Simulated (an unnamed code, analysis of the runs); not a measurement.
# From contact to tunnelling in a linear Tc chain, part 2 of 4

Aim: how does the conductance of a linear Tc chain fall as one bond is opened?

unnamed code; DFT revPBE, plane waves, PAW; relaxation of a chain's period (the session's first sound run).

So far, conductance of the lead as this run defines it (G₀): step 3 (the wire at its relaxed period) 6.00.

**4. Transmission, stretch of the bond -0.2 Å, k-mesh 1×1×5**

This step: DFT revPBE, plane waves, PAW; transmission of a junction in a chain (unnamed code).

System of this step: linear Tc chain. The cell holds 12 atoms: 12 Tc. Cell: a = 7.500 Å, b = 7.500 Å, c = 25.928 Å, α = 90.0°, β = 90.0°, γ = 90.0°. Vacuum lies along a and b. The structure's axis is c.

The cell is now read as a scatterer between two semi-infinite leads, named by two sites one period apart. The scattering states in its self-consistent potential are matched to the leads' states at each energy. One point across is taken, as for a wire in vacuum.

Contents of input.yaml:

```yaml
crystal:
  lattice:
    - [7.5, 0.0, 0.0]
    - [0.0, 7.5, 0.0]
    - [0.0, 0.0, 25.9276924569]
  atoms:
    - { symbol: Tc, position: [0.5, 0.5, 0.0] }
    - { symbol: Tc, position: [0.5, 0.5, 0.083976147] }
    - { symbol: Tc, position: [0.5, 0.5, 0.167952293] }
    - { symbol: Tc, position: [0.5, 0.5, 0.25192844] }
    - { symbol: Tc, position: [0.5, 0.5, 0.335904587] }
    - { symbol: Tc, position: [0.5, 0.5, 0.419880733] }
    - { symbol: Tc, position: [0.5, 0.5, 0.49614312] }
    - { symbol: Tc, position: [0.5, 0.5, 0.580119267] }
    - { symbol: Tc, position: [0.5, 0.5, 0.664095413] }
    - { symbol: Tc, position: [0.5, 0.5, 0.74807156] }
    - { symbol: Tc, position: [0.5, 0.5, 0.832047707] }
    - { symbol: Tc, position: [0.5, 0.5, 0.916023853] }
kpoints:
  mp_grid: { grid: [1, 1, 5] }
scf:
  occupations: { method: fermi_dirac, width: 0.05 }
hamiltonian:
  xc: revpbe
output:
  transmission:
    e_range: [-2, 2]
    de: 0.035
    kmesh: [1, 1]
    reduced_basis: true
    leads: [[11, 0]]
  dos: { projected: true, e_range: [-4, 3] }
  write_potential: true
  write_density: true
  volumetric_format: npy
```

Command:

```sh
$ dft run input.yaml --threads 4 --pin off --max-ram 8192MiB --backend cpu --events-out ev --progress --plain --runs-dir out
```

Numbers of over 12 decimals in the logs are rounded to 6 here.

The log of the run:

```text
[...]
Crystal: 12 atoms, lattice volume = 1458.433 Å³
Basis set: ecut = 500 eV, 37119 PW (Γ)
Bands: 108, of which v1, the nominal top of the filled ones, is band 90 counted from 1 (89 counted from 0)
Symmetry: 16 space group operations
[...]
k-points: 3 of 5
[...]
SCF iter   1: F=—  HF=-64800.512460 eV  |F-HF|=—  |Δ(HF+E_count)|=         —  Δρ=3.61e-2  dr2=4.34e1  ethr=3.10e-3  ⟨swp⟩=5.3  Hψ=1207  notcnv=0
[...]
SCF iter  10: F=-64788.428665 eV  HF=-64788.428665 eV  |F-HF|=3.39e-8  |Δ(HF+E_count)|=   4.75e-7  Δρ=1.58e-6  dr2=4.55e-8  ethr=5.56e-11  ⟨swp⟩=5.0  Hψ=1046  notcnv=0
SCF 1 converged in 10 iterations: F = -64788.428665 eV  dr2 = 4.55e-8
[...]
transmission: 35 of 210 steps passed
transmission: 70 of 210 steps passed
[...]
transmission: 210 of 210 steps passed
WARN: The output density's exchange-correlation potential varies sharply where the density is thin. Do not read a vacuum level from v_tot or v_xc, or from such a field of the output density. On a cell that repeats whose density bears no net charge and no dipole along the vacuum's axis use v_es (v_loc + v_h of the components); under efield.dipole_correction with no amplitude use v_es + v_field, which holds any externa [...]
SCF converged after 10 iterations
Free energy (F): -64788.428665 eV
[...]
Internal energy: -64788.230804 eV  (E = F + TS)
E sigma→0 (E₀):  -64788.329734 eV
Entropy (-TS):   -0.197862 eV (-16.488 meV/atom)
Fermi energy:    -1.444193 eV
[...]
--- Band table (eV) ---
  k-point 0: bands = [... 86 lower, -1.8281, -1.8214, -1.3093, -1.3054, -1.2804, -1.2767, -1.2271, -1.2271, ... 14 higher]
  k-point 1: bands = [... 86 lower, -1.7378, -1.6622, -1.5258, -1.5258, -1.4056, -1.4013, -1.1883, -1.1851, ... 14 higher]
  k-point 2: bands = [... 86 lower, -1.6342, -1.6287, -1.5364, -1.5161, -1.5113, -1.3685, -1.2203, -1.0910, ... 14 higher]
--- Transmission ---
  basis      : 593 plane waves across, 35 finite elements along
  points     : 1, standing for a mesh of 1 x 1
[...]
crystal 0  : Tc1, at the sites [11, 0], period 2.1773 Å, over 26.13 Å; its Hamiltonian steps by up to 3.0 meV
[...]
filled         : 10.3 meV under the level at which it is neutral
    channels       : 6.000000e0 a spin
[...]
junction   : crystal 0 to crystal 0, -0.54 to 23.21 Å
    transmission   : 5.743411e0 a spin
    error estimate : 1.438627e-3 a spin from the reduction of the transverse basis, at the most 4.142290e-3 at 0.625000 eV
    conductance    : 7.9097e14 S/m² at 300 K (7.9097e14 on every other energy)
    error estimate : 0.0 % from the energy spacing and 0.0 % from band edges of the leads and from resonances (wavevectors taken as independent; lower de), 0.0 % from the reduction of the transverse basis, 0.0 % from the steps of its leads' Hamiltonians or their offsets (lay more layers), 0.0 % from the distance to neutral
    resistance     : 5.4308e-5 Ω µm² beyond half of each lead's own
```

Wall time 25 s (4 threads of AMD EPYC 9R45, shared host); peak memory 3.3 GiB.

Numbers from this step:

* energy at zero smearing: -64788.3297 eV
* transmission at the energy nearest the Fermi level, one spin: 5.743
* step of the lead's Hamiltonian: 3 meV
* conductance of the junction: 5.742 G₀

Transmission, one spin against energy, zero at the Fermi level:

energy (eV), transmission, one spin and a bar from the least value:
```
   -2.000       2.57 #
   -1.790       2.58 #
   -1.615       2.50 
   -1.405       3.15 ######
   -1.195       4.29 #################
   -0.985       4.76 #####################
   -0.810       4.96 #######################
   -0.600       5.25 #########################
   -0.390       5.53 ############################
   -0.215       5.67 #############################
   -0.005       5.74 ##############################
    0.065       5.75 ##############################
    0.205       5.74 ##############################
    0.415       5.66 #############################
    0.590       5.53 ############################
    0.800       3.79 ############
    1.010       3.77 ############
    1.185       3.76 ############
    1.395       3.74 ###########
    1.605       3.72 ###########
    1.815       3.69 ###########
```

The open channels of the lead, one spin by energy, zero at the Fermi level:

```tsv
energy (eV)	open channels of the lead, one spin
-2.000	3
-1.790	3
-1.615	3
-1.405	4
-1.195	6
-0.985	6
-0.810	6
-0.600	6
-0.390	6
-0.215	6
-0.005	6
0.205	6
0.415	6
0.590	6
0.800	4
1.010	4
1.185	4
1.395	4
1.605	4
1.815	4
```

Projected DOS an atom over height of the atomic layer and energy from the Fermi level. Layers: Tc Tc Tc Tc Tc Tc Tc Tc Tc Tc Tc Tc (hydrogen named only where alone); broadened by a Gaussian of 0.15 eV, since few k-points sample the long cell.

Ten even steps from '_' (0.30 states/eV) to '@' (4.45 states/eV), each cell a mean:
```
........________........
..__................__..
--------========--------
****++++++++++++++++****
======++==----==++======
====--====::::====--====
======--++::::++--======
======--++::::++--======
========++::::++========
++++==****::::****==++++
%%##%%%%++::::++%%%%##%%
##**##++==####==++##**##
....::..--@@@@--..::....
____..__..::::..__..____
________..____..________
__..____..____..____..__
__::__....____....__::__
________________________
..__..::________::..__..
..__..::..____..::..__..
__..::::________::::..__
..::::::________::::::..
```
Columns: height of the atomic layer (Å) from 4.3e-9 to 23.8; rows upwards: energy from the Fermi level (eV) from -3.98 to 1.47.

By hand: the program gives 7.9097 × 10^14 S/m² over the cell's cross-section of 56.25 Å² = 5.625 × 10^-19 m², so one cell conducts 4.449 × 10^-4 S. Divided by G0 = 2e²/h = 7.748 × 10^-5 S this is 5.74 G0, a resistance of 2.25 kΩ.

The conductance is 5.74 G₀, with 6 channels a spin open in the lead. The lead's Hamiltonian steps by 3.0 meV, which the program lets pass, though it counts in the error estimate.

**5. Transmission between the leads, stretch of the bond 0.3 Å, k-mesh 1×1×5**

The bond is now opened by 0.3 Å, the other bonds kept.

The cell differs from the one that the last finished run ended in (c 25.928 → 26.428 Å).

input.yaml, the sections that differ from step 4:

```yaml
crystal:
  lattice:
    - [7.5, 0.0, 0.0]
    - [0.0, 7.5, 0.0]
    - [0.0, 0.0, 26.4276924569]
  atoms:
    - { symbol: Tc, position: [0.5, 0.5, 0.0] }
    - { symbol: Tc, position: [0.5, 0.5, 0.082387356] }
    - { symbol: Tc, position: [0.5, 0.5, 0.164774712] }
    - { symbol: Tc, position: [0.5, 0.5, 0.247162068] }
    - { symbol: Tc, position: [0.5, 0.5, 0.329549424] }
    - { symbol: Tc, position: [0.5, 0.5, 0.41193678] }
    - { symbol: Tc, position: [0.5, 0.5, 0.505675864] }
    - { symbol: Tc, position: [0.5, 0.5, 0.58806322] }
    - { symbol: Tc, position: [0.5, 0.5, 0.670450576] }
    - { symbol: Tc, position: [0.5, 0.5, 0.752837932] }
    - { symbol: Tc, position: [0.5, 0.5, 0.835225288] }
    - { symbol: Tc, position: [0.5, 0.5, 0.917612644] }
# kpoints, scf, hamiltonian, output: as in step 4
```

The log of the run:

```text
[...]
Crystal: 12 atoms, lattice volume = 1486.558 Å³
Basis set: ecut = 500 eV, 37753 PW (Γ)
Bands: 108, of which v1, the nominal top of the filled ones, is band 90 counted from 1 (89 counted from 0)
Symmetry: 16 space group operations
[...]
k-points: 3 of 5
[...]
SCF iter   1: F=—  HF=-64800.066893 eV  |F-HF|=—  |Δ(HF+E_count)|=         —  Δρ=3.61e-2  dr2=5.38e1  ethr=3.10e-3  ⟨swp⟩=6.3  Hψ=1132  notcnv=0
[...]
SCF iter  10: F=-64788.483316 eV  HF=-64788.483316 eV  |F-HF|=6.20e-8  |Δ(HF+E_count)|=   3.71e-7  Δρ=1.98e-6  dr2=6.75e-8  ethr=5.56e-11  ⟨swp⟩=3.7  Hψ=979  notcnv=0
SCF 1 converged in 10 iterations: F = -64788.483316 eV  dr2 = 6.75e-8
[...]
transmission: 36 of 216 steps passed
transmission: 72 of 216 steps passed
[...]
transmission: 216 of 216 steps passed
[...]
SCF converged after 10 iterations
Free energy (F): -64788.483316 eV
[...]
Internal energy: -64788.260847 eV  (E = F + TS)
E sigma→0 (E₀):  -64788.372082 eV
Entropy (-TS):   -0.222469 eV (-18.539 meV/atom)
Fermi energy:    -1.511637 eV
[...]
--- Band table (eV) ---
  k-point 0: bands = [... 86 lower, -1.8368, -1.8296, -1.4005, -1.3965, -1.3425, -1.3385, -1.3321, -1.3321, ... 14 higher]
  k-point 1: bands = [... 86 lower, -1.7702, -1.7060, -1.5789, -1.5789, -1.4734, -1.4689, -1.2739, -1.2705, ... 14 higher]
  k-point 2: bands = [... 86 lower, -1.6858, -1.6802, -1.6595, -1.5669, -1.5617, -1.4468, -1.3844, -1.1949, ... 14 higher]
--- Transmission ---
  basis      : 593 plane waves across, 36 finite elements along
  points     : 1, standing for a mesh of 1 x 1
[...]
filled         : 5.7 meV under the level at which it is neutral
    channels       : 6.000000e0 a spin
[...]
junction   : crystal 0 to crystal 0, -0.54 to 23.71 Å
    transmission   : 5.278798e0 a spin
[...]
conductance    : 7.2640e14 S/m² at 300 K (7.2638e14 on every other energy)
[...]
resistance     : 1.6669e-4 Ω µm² beyond half of each lead's own
```

It took 26 s on 4 threads; peak memory 3.3 GiB.

Numbers from this step:

```
energy at zero smearing                                      : -64788.3721 eV
transmission at the energy nearest the Fermi level, one spin : 5.279
step of the lead's Hamiltonian                               : 5.7 meV
conductance of the junction                                  : 5.274 G₀
```

Table of transmission, one spin by energy, zero at the Fermi level:

energy (eV), transmission, one spin and a bar from the least value:
```
    -2.00       2.13 
    -1.90       2.18 
    -1.79       2.23 #
    -1.69       2.28 #
    -1.58       2.33 ##
    -1.48       2.40 ###
    -1.37       2.79 ######
    -1.23       3.51 #############
    -1.12       3.79 ################
    -1.02       3.94 #################
    -0.92       4.00 ##################
    -0.81       4.05 ##################
    -0.70       4.12 ###################
    -0.60       4.26 ####################
    -0.49       4.45 ######################
    -0.39       4.68 ########################
    -0.28       4.91 ##########################
    -0.18       5.11 ############################
    -0.07       5.24 #############################
    -0.01       5.28 ##############################
     0.07       5.29 ##############################
     0.17       5.25 ##############################
     0.28       5.14 #############################
     0.38       4.99 ###########################
     0.48       4.83 ##########################
     0.59       4.63 ########################
     0.69       4.21 ####################
     0.80       3.54 #############
     0.91       3.53 #############
     1.01       3.52 #############
     1.11       3.51 #############
     1.22       3.50 #############
     1.36       3.48 #############
     1.47       3.47 #############
     1.57       3.46 #############
     1.68       3.46 #############
     1.78       3.45 #############
     1.89       3.45 ############
     1.99       3.44 ############
```

Projected DOS an atom over height of the atomic layer and energy from the Fermi level. Layers: Tc Tc Tc Tc Tc Tc Tc Tc Tc Tc Tc Tc (hydrogen named only where alone); broadened by a Gaussian of 0.15 eV, since few k-points sample the long cell.

Ten even steps from '0' (0.26 states/eV) to '9' (4.49 states/eV), each cell a mean:
```
110011110011
111011110111
334322223433
556665566655
444456654444
444336633444
444527725444
443526625344
444435534444
566467764665
787896698787
676763367676
221211112122
010101101010
000000000000
102011110201
101001100101
010011110010
021021120120
110121121011
211231132112
013431134310
```
Columns: height of the atomic layer (Å) from 0 to 24.3 (not evenly spaced); rows upwards: energy from the Fermi level (eV) from -3.98 to 1.47.

The conductance is 5.27 G₀, with 6 channels a spin open in the lead. The conductance is 0.92 times that of the last run that gave one. The lead's Hamiltonian steps by 5.7 meV, which the program lets pass, though it counts in the error estimate.

**6. Landauer integrals**

This step: Landauer integrals over the computed T(E), interpolated linearly between its energies (analysis of the runs above).

Conductance and thermopower are moments of T(E) over the thermal window; sliding the window along E stands for a gate that leaves T(E) rigid.

This step gave:

```
conductance at 300 K, interpolated from T(E) : 5.273 G₀
thermopower at 300 K                         : -0.5009 μV/K
Lorenz number over L0                        : 0.9951
```

T(E) held rigid; rough near sharp steps of T(E). Conductance at 300 K against shift of the leads' level:

```tsv
shift of the leads' level (eV)	conductance at 300 K (G₀)
-1.65	2.29
-1.55	2.35
-1.40	2.69
-1.30	3.17
-1.20	3.59
-1.10	3.82
-0.95	3.98
-0.85	4.03
-0.75	4.09
-0.65	4.19
-0.50	4.44
-0.40	4.66
-0.30	4.88
-0.15	5.14
-0.05	5.25
0.05	5.28
0.15	5.25
0.30	5.10
0.40	4.96
0.50	4.80
0.65	4.39
0.75	3.82
0.85	3.55
0.95	3.52
1.10	3.51
1.20	3.50
1.30	3.49
1.40	3.48
1.55	3.47
1.65	3.46
```

T(E) held rigid; rough near sharp steps of T(E). Thermopower at 300 K against shift of the leads' level:

```tsv
shift of the leads' level (eV)	thermopower at 300 K (μV/K)
-1.65	-1.65
-1.55	-2.67
-1.45	-8.50
-1.40	-10.9
-1.30	-11.5
-1.20	-6.30
-1.10	-3.34
-1.05	-2.36
-0.95	-1.12
-0.85	-0.917
-0.75	-1.43
-0.65	-2.23
-0.60	-2.64
-0.50	-3.28
-0.40	-3.50
-0.30	-3.16
-0.20	-2.39
-0.15	-1.92
-0.05	-0.962
0.05	-0.0503
0.15	0.829
0.20	1.24
0.30	1.89
0.40	2.25
0.50	2.76
0.60	4.92
0.65	7.32
0.75	10.2
0.85	1.66
0.95	0.262
1.05	0.221
1.10	0.224
1.20	0.223
1.30	0.211
1.40	0.192
1.45	0.180
1.55	0.154
1.65	0.130
```

The two levels move by half the bias each and T(E) is held rigid. Table of current from the zero-bias T(E) by bias:

```tsv
bias (V)	current from the zero-bias T(E) (μA)
0.000	0
0.100	40.8
0.200	81.5
0.300	122
0.400	162
0.500	202
0.600	241
0.700	279
0.800	317
0.900	353
1.000	390
1.100	425
1.200	460
1.300	493
1.400	526
1.500	558
1.600	588
1.700	617
1.800	646
1.900	676
2.000	705
```

By hand, Mott's formula: S = −(π²k²T/3e) d ln T/dE, and π²k²T/3e = 7.33 μV/K × eV at 300 K. The computed T is 5.24 at -0.075 eV and 5.29 at +0.065 eV, so d ln T/dE ≈ 0.0744 per eV and S ≈ -0.546 μV/K, against -0.501 from the integrals.

The thermopower is -0.501 μV/K. The Lorenz ratio is 1.00, where the Wiedemann-Franz law gives 1. Moving the level by up to 0.1 eV either way gives -1.4 to 0.39 μV/K.

**7. The open system, stretch of the bond 0.7 Å, k-mesh 1×1×5**

This step: DFT revPBE, plane waves, PAW; transmission of a junction in a chain (unnamed code).

The bond is now opened by 0.7 Å, the other bonds kept.

The cell differs from the one that the last finished run ended in (c 26.428 → 26.828 Å).

input.yaml, the sections that differ from step 5:

```yaml
crystal:
  lattice:
    - [7.5, 0.0, 0.0]
    - [0.0, 7.5, 0.0]
    - [0.0, 0.0, 26.8276924569]
  atoms:
    - { symbol: Tc, position: [0.5, 0.5, 0.0] }
    - { symbol: Tc, position: [0.5, 0.5, 0.081158963] }
    - { symbol: Tc, position: [0.5, 0.5, 0.162317926] }
    - { symbol: Tc, position: [0.5, 0.5, 0.24347689] }
    - { symbol: Tc, position: [0.5, 0.5, 0.324635853] }
    - { symbol: Tc, position: [0.5, 0.5, 0.405794816] }
    - { symbol: Tc, position: [0.5, 0.5, 0.513046221] }
    - { symbol: Tc, position: [0.5, 0.5, 0.594205184] }
    - { symbol: Tc, position: [0.5, 0.5, 0.675364147] }
    - { symbol: Tc, position: [0.5, 0.5, 0.75652311] }
    - { symbol: Tc, position: [0.5, 0.5, 0.837682074] }
    - { symbol: Tc, position: [0.5, 0.5, 0.918841037] }
# kpoints, scf, hamiltonian, output: as in step 5
```

The log of the run:

```text
[...]
Crystal: 12 atoms, lattice volume = 1509.058 Å³
Basis set: ecut = 500 eV, 38457 PW (Γ)
Bands: 108, of which v1, the nominal top of the filled ones, is band 90 counted from 1 (89 counted from 0)
Symmetry: 16 space group operations
[...]
k-points: 3 of 5
[...]
basis      : 593 plane waves across, 37 finite elements along
  points     : 1, standing for a mesh of 1 x 1
[...]
filled         : 14.9 meV under the level at which it is neutral
    channels       : 6.000000e0 a spin
[...]
junction   : crystal 0 to crystal 0, -0.54 to 24.11 Å
    transmission   : 3.133650e0 a spin
[...]
conductance    : 4.2959e14 S/m² at 300 K (4.2949e14 on every other energy)
[...]
resistance     : 1.1179e-3 Ω µm² beyond half of each lead's own
[key lines of the parts left out:]
SCF converged after 13 iterations
Free energy (F): -64787.955321 eV
Fermi energy:    -1.546846 eV
```

The job ended after 31 s (4 threads; peak memory 3.4 GiB; 1.9 min of CPU time).

The conductance is 3.12 G₀, with 6 channels a spin open in the lead. The conductance is 0.59 times that of the last run that gave one. The lead's Hamiltonian steps by 11.9 meV, which the program lets pass, though it counts in the error estimate.

**8. Transmission, stretch of the bond 1.2 Å, k-mesh 1×1×5**

The bond is now opened by 1.2 Å, the other bonds kept.

The cell differs from the one that the last finished run ended in (c 26.828 → 27.328 Å).

input.yaml, the sections that differ from step 7:

```yaml
crystal:
  lattice:
    - [7.5, 0.0, 0.0]
    - [0.0, 7.5, 0.0]
    - [0.0, 0.0, 27.3276924569]
  atoms:
    - { symbol: Tc, position: [0.5, 0.5, 0.0] }
    - { symbol: Tc, position: [0.5, 0.5, 0.079674042] }
    - { symbol: Tc, position: [0.5, 0.5, 0.159348083] }
    - { symbol: Tc, position: [0.5, 0.5, 0.239022125] }
    - { symbol: Tc, position: [0.5, 0.5, 0.318696166] }
    - { symbol: Tc, position: [0.5, 0.5, 0.398370208] }
    - { symbol: Tc, position: [0.5, 0.5, 0.521955751] }
    - { symbol: Tc, position: [0.5, 0.5, 0.601629792] }
    - { symbol: Tc, position: [0.5, 0.5, 0.681303834] }
    - { symbol: Tc, position: [0.5, 0.5, 0.760977875] }
    - { symbol: Tc, position: [0.5, 0.5, 0.840651917] }
    - { symbol: Tc, position: [0.5, 0.5, 0.920325958] }
# kpoints, scf, hamiltonian, output: as in step 7
```

The log of the run:

```text
[...]
Crystal: 12 atoms, lattice volume = 1537.183 Å³
Basis set: ecut = 500 eV, 39115 PW (Γ)
Bands: 108, of which v1, the nominal top of the filled ones, is band 90 counted from 1 (89 counted from 0)
Symmetry: 16 space group operations
[...]
k-points: 3 of 5
[...]
basis      : 593 plane waves across, 37 finite elements along
  points     : 1, standing for a mesh of 1 x 1
[...]
filled         : 27.9 meV under the level at which it is neutral
    channels       : 6.000000e0 a spin
[...]
junction   : crystal 0 to crystal 0, -0.54 to 24.61 Å
    transmission   : 1.539525e0 a spin
[...]
conductance    : 2.1128e14 S/m² at 300 K (2.1124e14 on every other energy)
[...]
resistance     : 3.5231e-3 Ω µm² beyond half of each lead's own
[key lines of the parts left out:]
SCF converged after 15 iterations
Free energy (F): -64787.438368 eV
Fermi energy:    -1.591024 eV
```

The job ended after 32 s (4 threads; peak memory 3.5 GiB).

The transmission, one spin by energy, zero at the Fermi level:

```tsv
energy (eV)	transmission, one spin
-2.00	0.229
-1.90	0.243
-1.79	0.259
-1.69	0.279
-1.58	0.307
-1.48	0.359
-1.37	0.708
-1.23	0.926
-1.12	0.994
-1.02	1.05
-0.92	1.10
-0.81	1.14
-0.70	1.18
-0.60	1.21
-0.49	1.24
-0.39	1.28
-0.28	1.34
-0.18	1.41
-0.07	1.50
-0.01	1.54
0.03	1.55
0.07	1.55
0.17	1.51
0.28	1.47
0.38	1.44
0.48	1.43
0.59	1.43
0.69	1.42
0.80	1.40
0.91	1.41
1.01	1.41
1.11	1.41
1.22	1.42
1.36	1.43
1.47	1.44
1.57	1.46
1.68	1.48
1.78	1.50
1.89	1.54
1.99	1.57
```

The conductance is 1.53 G₀, with 6 channels a spin open in the lead. The conductance is 0.49 times that of the last run that gave one. The lead's Hamiltonian steps by 15.5 meV, which the program lets pass, though it counts in the error estimate.

(Continued in part 3 of 4.)

[Logs are printed without paths, hosts, clocks, repeated set-up lines and the standing remarks that a program may print on its own settings, such as how far it seeks lower states.]

[Hosts, paths, dates, database ids (printed as entryN), source tags and the programs' standing remarks are cut or masked in the printed files.]
